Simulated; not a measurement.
# Electron–phonon scattering in TiB2 in the AlB2 type, part 2 of 3

Aim: how strongly do electrons couple to phonons in TiB2 in the AlB2 type, and what resistivity does that give?

DFT PBEsol, scalar-relativistic, plane waves, PAW; PAW set soft_1.

So far. Step 3 (Relaxation): The largest force is now zero by symmetry and the largest stress component 0.037 GPa. Step 4 (Tight relaxation): The largest force is now zero by symmetry and the largest stress component 0.0068 GPa, small enough for phonons. The relaxed cell has a = 3.017, c = 3.186 Å (conventional setting).

### 5. Phonons by linear response: q 2×2×2, k 6×6×6

Before any scattering is computed, the phonons show whether the structure is a minimum.

Contents of input.yaml:

```yaml
crystal:
  lattice:
    - [3.0167459521, 2.6671e-06, 0.0]
    - [-1.5083752859, 2.6125772977, 0.0]
    - [0.0, 0.0, 3.1863788401]
  atoms:
    - { symbol: Ti, position: [0.0, 0.0, 0.0] }
    - { symbol: B, position: [0.3333333333, 0.6666666667, 0.5] }
    - { symbol: B, position: [0.6666666667, 0.3333333333, 0.5] }
kpoints:
  mp_grid: { grid: [6, 6, 6] }
hamiltonian:
  xc: pbesol
  pseudopotentials: { kind: paw, paw: { folder: soft_1 }, xc_functional: pbe }
scf:
  occupations: { method: methfessel_paxton, width: 0.2 }
output:
  eigenvalues: true
phonons:
  method: dfpt
  qmesh: [2, 2, 2]
  temperatures: { t_max: 1000, t_step: 50 }
  qpath:
    path:
      - [[0.0, 0.0, 0.0], [0.5, 0.0, 0.0], [0.33333333, 0.33333333, 0.0], [0.0, 0.0, 0.0], [0.0, 0.0, 0.5], [0.5, 0.0, 0.5], [0.33333333, 0.33333333, 0.5], [0.0, 0.0, 0.5]]
      - [[0.5, 0.0, 0.5], [0.5, 0.0, 0.0]]
      - [[0.33333333, 0.33333333, 0.5], [0.33333333, 0.33333333, 0.0]]
    npoints: 10
```

Run with:

```
$ dft run input.yaml --threads 4 --pin off --max-ram 12288MiB --backend cpu --events-out ev --progress --plain --runs-dir out
```

Numbers of over 12 decimals in the logs are rounded to 6 here.

Output:

```text
Warning: phonons: the dynamical matrix that this run interpolates holds no multipole term above the dipole-dipole one, and a site of this crystal is no centre of inversion, so its interpolated transverse optical and acoustic branches and sound speeds can stay off near Gamma, and the density of states and the thermodynamics with them. What a run solves at a wave vector of phonons.qpoints, Gamma apart, where the deck admits one, is free of this, and under fd what a larger phonons.supercell samples
[...]
Crystal: 3 atoms, lattice volume = 25.113 Å³
Basis set: ecut = 420 eV, 503 PW (Γ), exchange–correlation on 48×48×48 points (8 copies of the dense FFT grid, shifted against one another)
Bands: 13, of which v1, the nominal top of the filled ones, is band 9 counted from 1 (8 counted from 0)
Symmetry: 24 space group operations
k-points: 28 of 216
[...]
SCF iter   1: F=—  HF=-2783.742704 eV  |F-HF|=—  |Δ(HF+E_count)|=         —  Δρ=1.07e-1  dr2=4.52e0  ethr=3.10e-3  ⟨swp⟩=4.5  Hψ=1731  notcnv=0
[...]
SCF iter   9: F=-2782.585388 eV  HF=-2782.585388 eV  |F-HF|=9.09e-13  |Δ(HF+E_count)|=  1.27e-11  S|Δr|=    0.00e0  Δρ=6.21e-8  dr2=6.43e-13  ethr=1.00e-12  ⟨swp⟩=4.9  Hψ=1338  notcnv=0
SCF 1 converged in 9 iterations: F = -2782.585388 eV  dr2 = 6.43e-13
[...]
SCF iter   1: F=—  HF=-2782.585388 eV  |F-HF|=—  |Δ(HF+E_count)|=         —  Δρ=7.07e-8  dr2=6.01e-13  ethr=1.52e-9  ⟨swp⟩=3.1  Hψ=2918  notcnv=0
eigensolver tolerance schedule: the retry pair's looser diagonalisation over-reported the residual by 455960.79 of it (diagonalisation noise at 0.29 of the residual, at the tolerance the schedule requests for it); recorded, not acted on — ethr = c·dr2/N_el stays at c = 1.0e-1
[...]
SCF iter   2: F=-2782.585388 eV  HF=-2782.585388 eV  |F-HF|=9.09e-13  |Δ(HF+E_count)|=  8.10e-10  S|Δr|=    0.00e0  Δρ=4.58e-8  dr2=4.19e-13  ethr=1.00e-12  ⟨swp⟩=3.2  Hψ=945  notcnv=0
SCF 2 converged in 2 iterations: F = -2782.585388 eV  dr2 = 4.19e-13
phonons: the bands overlap, so this run is a metal and interpolates without the dipole-dipole term. If the crystal is really an insulator or semiconductor, its LO-TO splitting is missing
NSCF: frozen V_eff on 28 k-points
[...]
DFPT response loops at q = (0, 0, 0) (fractional): preconditioner auto → Kerker (q_TF=auto, 2.581 Å⁻¹) (partly filled bands, converged f_vac=0.000); β = 1.00, the filter's whole step (`scf.mixing.beta` (0.50) is not read by the response loops under this deck's `scf.mixing.preconditioner`; to damp them name `kerker` or `kerker_dos`, under which they read `scf.mixing.beta`, and type it under 1.00, their step now; both keys bind the ground state too); Broyden in place of MSR1
[...]
SCF converged after 9 iterations
Stability not checked: this state was not tested for a lower state beside it, because cold or Methfessel-Paxton smearing, or corrected tetrahedra, fill the levels in a way that the test cannot read (fill_not_monotonic; see scf.lower_state_search)
Free energy (F): -2782.585388 eV
[...]
Internal energy: -2782.584113 eV  (E = F + TS)
E sigma→0 (E₀):  -2782.585069 eV
Entropy (-TS):   -0.001275 eV (-0.425 meV/atom)
Fermi energy:    15.101814 eV
[...]
--- Band table (eV; the first three rows and the last of 28) ---
  k-point 0: bands = [... 5 lower, 12.6514, 12.6514, 13.1424, 13.1688, 17.3185, 17.3185, 19.2020, 19.2020]
  k-point 1: bands = [... 5 lower, 10.9418, 12.9543, 12.9543, 15.0187, 16.5077, 16.5077, 18.5561, 18.5561]
  k-point 2: bands = [... 5 lower, 8.7790, 13.8223, 13.8223, 15.4858, 15.4858, 16.4864, 17.0674, 17.0674]
  k-point 27: bands = [... 5 lower, 6.7260, 9.6139, 12.1387, 12.1387, 17.9890, 19.8142, 19.8142, 20.0222]
--- Phonons (Γ-DFPT): 4 representative perturbations + reference (Σ response iterations 12) ---
  ASR residual: 7.725e-6 → 0.000e0 eV/Å²; symmetrization residual: 9.505e-7 eV/Å²
  ASR residual per site (eV/Å²): 6.93e-6 7.73e-6 7.73e-6
  Γ frequencies (cm⁻¹): 0.00 0.00 0.00 484.74 500.41 510.43 510.43 871.98 871.98
--- Phonons (arbitrary-q DFPT): 4 irreducible q on the 2×2×2 mesh ---
  q = [0.0000, 0.0000, 0.0000] (star 1, of the zone-centre solve; hermiticity 1.02e-7, symmetrization 3.95e-9): -0.00 0.00 0.00 484.74 500.41 510.43 510.43 871.98 871.98
  q = [0.0000, 0.0000, -0.5000] (star 1, 4 solved perturbations in 216 linear systems a pass and spin channel, the states on 80 of 216 k-point pairs; hermiticity 2.58e-8, symmetrization 1.19e-8): 303.24 303.24 351.76 430.53 430.53 523.92 632.79 918.72 918.72
[...]
sum rule: each row above includes the acoustic sum rule's correction from the zone centre's row sums; it moved no ω² by more than (0.44 cm⁻¹)²
  mesh force constants: q→R imaginary residual 9.92e-18; ASR residual 7.725e-6 → 0.000e0 eV/Å²; symmetrization residual 2.132e-14 eV/Å²
  interpolated dispersion: 93 rows × 9 modes
  density of states and harmonic sums: on the 24×24×20 q-mesh, interpolated from the force constants of a 2×2×2 supercell (no non-analytic term)
  largest difference from the sums on the solved wave vectors: F 4.42e-2 eV, S 7.65e-5 and C_V 3.23e-5 eV/K
  zero-point energy: 0.307887 eV/cell   skipped modes (ω ≤ 0): 3   left out of the sums: 2.89e-5 of the cell's modes: C_V's classical limit lies that fraction below 3 k_B per atom; for a crystal, a wire or a layer, F and S can be off by more, and a phonons.interpolated_qmesh denser along its periods is the remedy for the sampling
```

Run time: 10 s. Hardware: 4 threads of Intel Xeon at 2.60GHz (Ice Lake), shared host; peak memory 0.51 GiB.

This step gave:

* zero point energy: 0.3079 eV/cell
* share of imaginary modes in the plain interpolation between solved wavevectors: 0
* highest frequency, solved or plainly interpolated: 918.7 cm⁻¹
* Debye temperature (second moment): 1102 K

Solved on the 2×2×2 mesh alone; all other wavevectors are interpolated. The phonon branches at the labelled points (cm⁻¹):

| point | branch 1 | branch 2 | branch 3 | branch 4 | branch 5 | branch 6 | branch 7 | branch 8 | branch 9 |
| --- | --- | --- | --- | --- | --- | --- | --- | --- | --- |
| Γ | 0 | 0 | 0 | 485 | 500 | 510 | 510 | 872 | 872 |
| halfway | 224 | 225 | 293 | 502 | 511 | 511 | 605 | 877 | 883 |
| M | 306 | 327 | 352 | 509 | 522 | 525 | 800 | 825 | 880 |
| halfway | 315 | 338 | 346 | 512 | 523 | 575 | 785 | 812 | 890 |
| K | 334 | 334 | 351 | 519 | 519 | 635 | 782 | 782 | 898 |
| halfway | 251 | 253 | 312 | 507 | 512 | 530 | 624 | 879 | 882 |
| Γ | 0 | 0 | 0 | 485 | 500 | 510 | 510 | 872 | 872 |
| halfway | 191 | 191 | 244 | 482 | 482 | 514 | 564 | 896 | 896 |
| A | 303 | 303 | 352 | 430 | 430 | 524 | 633 | 919 | 919 |
| halfway | 307 | 328 | 334 | 482 | 539 | 592 | 618 | 902 | 907 |
| L | 311 | 330 | 350 | 533 | 562 | 595 | 786 | 821 | 891 |
| halfway | 320 | 331 | 346 | 567 | 575 | 590 | 773 | 806 | 898 |
| H | 331 | 336 | 336 | 578 | 578 | 625 | 774 | 774 | 904 |
| halfway | 310 | 332 | 332 | 508 | 544 | 614 | 618 | 892 | 906 |
| A | 303 | 303 | 352 | 430 | 430 | 524 | 633 | 919 | 919 |
| jump to L | 311 | 330 | 350 | 533 | 562 | 595 | 786 | 821 | 891 |
| halfway | 329 | 330 | 330 | 528 | 538 | 560 | 793 | 823 | 886 |
| M | 306 | 327 | 352 | 509 | 522 | 525 | 800 | 825 | 880 |
| jump to H | 331 | 336 | 336 | 578 | 578 | 625 | 774 | 774 | 904 |
| halfway | 334 | 334 | 341 | 550 | 550 | 630 | 778 | 778 | 901 |
| K | 334 | 334 | 351 | 519 | 519 | 635 | 782 | 782 | 898 |

The phonon branches as a text plot (rows in cm⁻¹):

```
    900 |  ***  *********     **************************** ******
    861 |*******      ********         *       **         *
    823 |      ****  *                  ***   *       *****
    785 |      ******                    *****        ***********
    746 |     *      *                  *     *
    708 |             *                *       *
    670 |              *                        *
    632 |    *     **   *        ******     **   *****     ******
    593 |   *     *  **        **    ************     *    *
    555 |  *     *     * *    *      ******** *****   ****  ***
    517 |****************************  ***       * ********    **
    478 |***             **** **   * **           **
    440 |                       *****              ***
    402 |
    364 |     **** **            **    *****        ***   *    **
    325 |    ************       *  *****************  ***********
    287 |   * ***     **       * ****              ***
    249 |  * *          **      *
    211 |   *                 **
    172 |  *             **   *
    134 | *
     96 | *               ** *
     57 |*                 *
     19 |                   *
         Γ      M   K       Γ     A      L   H      A|L   M|H   K
```

Lowest modes at the softest wavevector of the mesh. The modes at q = (0.000, 0.000, 0.500) (shares of kinetic energy by element, %):

| mode | frequency (cm⁻¹) | Ti % | B % |
| --- | --- | --- | --- |
| 1 | 303.2 | 100 | 0 |
| 2 | 303.2 | 100 | 0 |
| 3 | 351.8 | 100 | 0 |
| 4 | 430.5 | 0 | 100 |
| 5 | 430.5 | 0 | 100 |
| 6 | 523.9 | 0 | 100 |

Displacements in mode 1 (303.2 cm⁻¹), the largest set to 1, in the home cell:
```
Ti1 1.00 0.00 0.00
B2  0.00 0.00 0.00
B3  0.00 0.00 0.00
```

Displacements in mode 6 (523.9 cm⁻¹), the largest set to 1, in the home cell:
```
Ti1 0.00 0.00 0.00
B2  0.00 0.00 1.00
B3  0.00 0.00 1.00
```

Among the solved wavevectors the lowest mode, translations apart, is 303 cm⁻¹, so these are real on this k mesh.

### 6. Resistivity: q 2×2×2, k 6×6×6, scattering 12×12×8

A first run on coarse meshes.

Edit input.yaml of step 5 so:

```diff
@@ -28 +28,6 @@
     npoints: 10
+  electrical_resistivity:
+    mesh: [12, 12, 8]
+    temperatures: [20.0, 50.0, 77.0, 100.0, 150.0, 200.0, 300.0, 400.0, 600.0, 800.0]
+  superconductivity: { mesh: [12, 12, 8], eliashberg_equations: false }
+  electron_occupations: "off"
```

Output:

```text
[...]
Crystal: 3 atoms, lattice volume = 25.113 Å³
Basis set: ecut = 420 eV, 503 PW (Γ), exchange–correlation on 48×48×48 points (8 copies of the dense FFT grid, shifted against one another)
Bands: 13, of which v1, the nominal top of the filled ones, is band 9 counted from 1 (8 counted from 0)
Symmetry: 24 space group operations
k-points: 28 of 216
[...]
SCF iter   1: F=—  HF=-2783.742704 eV  |F-HF|=—  |Δ(HF+E_count)|=         —  Δρ=1.07e-1  dr2=4.52e0  ethr=3.10e-3  ⟨swp⟩=4.5  Hψ=1731  notcnv=0
[...]
SCF iter   9: F=-2782.585388 eV  HF=-2782.585388 eV  |F-HF|=9.09e-13  |Δ(HF+E_count)|=  1.27e-11  S|Δr|=    0.00e0  Δρ=6.21e-8  dr2=6.43e-13  ethr=1.00e-12  ⟨swp⟩=4.9  Hψ=1338  notcnv=0
SCF 1 converged in 9 iterations: F = -2782.585388 eV  dr2 = 6.43e-13
[...]
SCF iter   2: F=-2782.585388 eV  HF=-2782.585388 eV  |F-HF|=9.09e-13  |Δ(HF+E_count)|=  8.10e-10  S|Δr|=    0.00e0  Δρ=4.58e-8  dr2=4.19e-13  ethr=1.00e-12  ⟨swp⟩=3.2  Hψ=945  notcnv=0
SCF 2 converged in 2 iterations: F = -2782.585388 eV  dr2 = 4.19e-13
[...]
SCF iter   1: F=—  HF=-2783.742704 eV  |F-HF|=—  |Δ(HF+E_count)|=         —  Δρ=1.07e-1  dr2=4.52e0  ethr=3.10e-3  ⟨swp⟩=4.5  Hψ=1731  notcnv=0
[...]
SCF iter   9: F=-2782.585388 eV  HF=-2782.585388 eV  |F-HF|=0.00e0  |Δ(HF+E_count)|=  1.18e-11  S|Δr|=    0.00e0  Δρ=6.23e-8  dr2=6.45e-13  ethr=1.00e-12  ⟨swp⟩=2.6  Hψ=750  notcnv=0
SCF 3 converged in 9 iterations: F = -2782.585388 eV  dr2 = 6.45e-13
[...]
SCF converged after 9 iterations
[...]
Free energy (F): -2782.585388 eV
[...]
Internal energy: -2782.584113 eV  (E = F + TS)
E sigma→0 (E₀):  -2782.585069 eV
Entropy (-TS):   -0.001275 eV (-0.425 meV/atom)
Fermi energy:    15.101814 eV
[...]
--- Band table (eV; the first three rows and the last of 28) ---
  k-point 0: bands = [... 5 lower, 12.6514, 12.6514, 13.1424, 13.1688, 17.3185, 17.3185, 19.2020, 19.2020]
  k-point 1: bands = [... 5 lower, 10.9418, 12.9543, 12.9543, 15.0187, 16.5077, 16.5077, 18.5561, 18.5561]
  k-point 2: bands = [... 5 lower, 8.7790, 13.8223, 13.8223, 15.4858, 15.4858, 16.4864, 17.0674, 17.0674]
  k-point 27: bands = [... 5 lower, 6.7260, 9.6139, 12.1387, 12.1387, 17.9890, 19.8142, 19.8142, 20.0222]
[...]
ASR residual: 7.099e-6 → 0.000e0 eV/Å²; symmetrization residual: 1.720e-7 eV/Å²
  ASR residual per site (eV/Å²): 5.04e-6 7.10e-6 7.10e-6
  Γ frequencies (cm⁻¹): 0.00 0.00 0.00 484.74 500.41 510.43 510.43 871.98 871.98
--- Phonons (arbitrary-q DFPT): 4 irreducible q on the 2×2×2 mesh ---
[...]
interpolated dispersion: 93 rows × 9 modes
[...]
--- Electrical resistivity: potentials and phonons of a 2×2×2 supercell ---
  scattering by harmonic phonons alone, with no dipole-dipole term; scattering by other electrons, impurities, surfaces and spin disorder is left out, and so is spin–orbit coupling
  the resistivity is that of a variational response, whose dependence on the energy is improved iteratively
  at the Fermi level of each mesh (of a tensor a third of its trace):
           mesh   spin    states/(eV spin)  plasma energy (eV)         λ      λ_tr    ħω_log (meV)
        12×12×8                     0.1848              3.5091    0.0951    0.1033          52.092
          6×6×4                     0.1664              4.1925    0.1007    0.1060          54.095
  resistivity on the deck's mesh, µΩ·cm:
     T (K)       trace/3  mesh converged            xx            yy            zz    lowest order   relaxation time
     20.00     3.7698e-5              no     3.1635e-5     3.1635e-5     4.9824e-5       2.2811e-4         4.6785e-5
     50.00     8.7737e-3              no     6.7430e-3     6.7430e-3     1.2835e-2       2.3686e-2         9.0646e-3
     77.00     1.0016e-1              no     7.7030e-2     7.7030e-2     1.4641e-1       1.8807e-1         1.0166e-1
    100.00     3.3283e-1              no     2.6175e-1     2.6175e-1     4.7497e-1       5.2136e-1         3.3454e-1
    150.00      1.3846e0              no      1.1047e0      1.1047e0      1.9442e0        1.7559e0          1.3748e0
    200.00      2.9395e0              no      2.3438e0      2.3438e0      4.1309e0        3.3967e0          2.9109e0
    300.00      6.6343e0              no      5.2901e0      5.2901e0      9.3227e0        7.1089e0          6.5764e0
    400.00      1.0455e1              no      8.3701e0      8.3701e0      1.4624e1        1.0886e1          1.0370e1
    600.00      1.7646e1              no      1.4249e1      1.4249e1      2.4440e1        1.8080e1          1.7504e1
    800.00      2.4250e1              no      1.9706e1      1.9706e1      3.3337e1        2.4906e1          2.4044e1
  mean free path at 20 K (of a tensor a third of its trace): 15628610 nm by what each carries, 6908827 by the Fermi surface alone
  Hall coefficient in a weak field at 20 K (a third of the trace): -6.592e-9 m³/C (how far it moves between the two finest meshes is not known); by each state's relaxation time: -6.938e-9 m³/C; by a constant relaxation time: -2.967e-9 m³/C
[...]
the resistivity times a path that all electrons share, by the Fermi surface of the deck's mesh alone (a third of the trace): 2.609e-15 Ω·m²
  not converged in the mesh (λ; λ_tr; the resistivity at 20 K by 99.39 %; the resistivity at 50 K by 70.07 %; the resistivity at 77 K by 54.57 %; the resistivity at 100 K by 47.94 %; the resistivity at 150 K by 40.89 %; the resistivity at 200 K by 37.84 %; the resistivity at 300 K by 34.96 %; the resistivity at 400 K by 32.82 %; the resistivity at 600 K by 28.92 %; the resistivity at 800 K by 25.17 %): between neighb [...]
  vibrations of 8 cells: unjudged by the run; compare a larger repeat
  the changes of the potential over all sites missed a rigid shift's by 0.00 % (the site terms' by 0.00 %)
  between the force constants' wavevectors the phonons are obtained by Fourier interpolation alone: phonons.electron_occupations is off
--- Superconductivity: potentials and phonons of a 2×2×2 supercell ---
  pairing by harmonic phonons, in the closed forms alone; spin fluctuations are left out, and so is spin–orbit coupling
           mesh         λ    ħω_log (meV)  μ* declared at (meV)
        12×12×8    0.0951          52.092               63.895
          6×6×4    0.1007          54.095               63.050
  λ by the species' shares of the modes' patterns: Ti 0.0488, B 0.0463
  transition temperature on the deck's mesh (K), isotropic and anisotropic, restricted to the Fermi surface (FSR) and over the full bandwidth (FBW), and the last with the density of states resolved in a narrower window:
        μ*   McMillan   Allen–Dynes      iso. FSR      iso. FBW    aniso. FSR    aniso. FBW  narrow window
      0.08      0.000         0.000             -             -             -             -              -
      0.10          -             -             -             -             -             -              -
      0.12          -             -             -             -             -             -              -
      0.13          -             -             -             -             -             -              -
      0.14          -             -             -             -             -             -              -
      0.16          -             -             -             -             -             -              -
      0.20          -             -             -             -             -             -              -
  not judged without the Eliashberg equations: between neighbouring meshes, the two finest first, λ moves by 5.95 %
  vibrations of 8 cells: unjudged by the run; compare a larger repeat
[...]
```

Elapsed: 27 s, on 4 threads; peak memory 0.61 GiB; 96 s of CPU time.

Numbers from this step:

- resistivity at 300 K: 6.634 μΩ cm, mean of the axes
- coupling constant λ: 0.09508
- density of states at the Fermi level: 0.1848 states/eV a spin and cell
- log mean phonon energy ħω_log: 52.09 meV
- transport coupling constant λ_tr: 0.1019, 0.1019, 0.1059 (xx, yy, zz)
- Drude plasma energy: 3.773, 3.773, 2.911 eV (xx, yy, zz)
- resistivity times mean free path: 21.73, 21.73, 34.83 × 10⁻¹⁶ Ω m² (xx, yy, zz)
- second-moment phonon energy ħω₂: 63.90 meV

Some points of the scattering mesh along the symmetry lines, up to three branches each (those of largest λ), at most 39 rows; the frequencies are those of the scattering step, which can differ from the solved and plainly interpolated ones; single rows converge slowly. Mode couplings:

| q1 | q2 | q3 | branch | ħω (meV) | λ_q | half width (meV) |
| --- | --- | --- | --- | --- | --- | --- |
| 0.3333 | 0.3333 | 0 | 1 | 41.36 | 0.026 | 0.0259 |
| 0.3333 | 0.3333 | 0 | 2 | 41.36 | 0.026 | 0.0259 |
| 0.3333 | 0.3333 | 0 | 3 | 43.47 | 0.0129 | 0.0141 |
| 0 | 0 | 0.375 | 1 | 33.15 | 0.0578 | 0.0369 |
| 0 | 0 | 0.375 | 2 | 33.15 | 0.0578 | 0.0369 |
| 0 | 0 | 0.375 | 3 | 40.05 | 0.126 | 0.117 |
| 0.4167 | 0.1667 | 0.5 | 2 | 40.99 | 0.0105 | 0.0102 |
| 0.4167 | 0.1667 | 0.5 | 3 | 42.97 | 0.0189 | 0.0203 |
| 0.4167 | 0.1667 | 0.5 | 8 | 99.97 | 0.00627 | 0.0364 |
| 0.5 | 0 | 0.375 | 1 | 39.26 | 0.00397 | 0.00356 |
| 0.5 | 0 | 0.375 | 2 | 41 | 0.00445 | 0.00435 |
| 0.5 | 0 | 0.375 | 6 | 72.48 | 0.00243 | 0.00742 |
| 0.3333 | 0.3333 | 0 | 1 | 41.36 | 0.026 | 0.0259 |
| 0.3333 | 0.3333 | 0 | 2 | 41.36 | 0.026 | 0.0259 |
| 0.3333 | 0.3333 | 0 | 3 | 43.47 | 0.0129 | 0.0141 |

By its own test the run is not converged in the mesh. λ = 0.0951 and 6.63 μΩ cm at 300 K. The run's own test puts 35 % between its two finest meshes on the component of the resistivity at 300 K that moves most, so it is not converged.

(Continued in part 3 of 3.)

[Logs are printed without paths, hosts, clocks, repeated set-up lines and the standing remarks that a program may print on its own settings, such as how far it seeks lower states.]

[Hosts, paths, dates, database ids (printed as entryN), source tags and the programs' standing remarks are cut or masked in the printed files.]
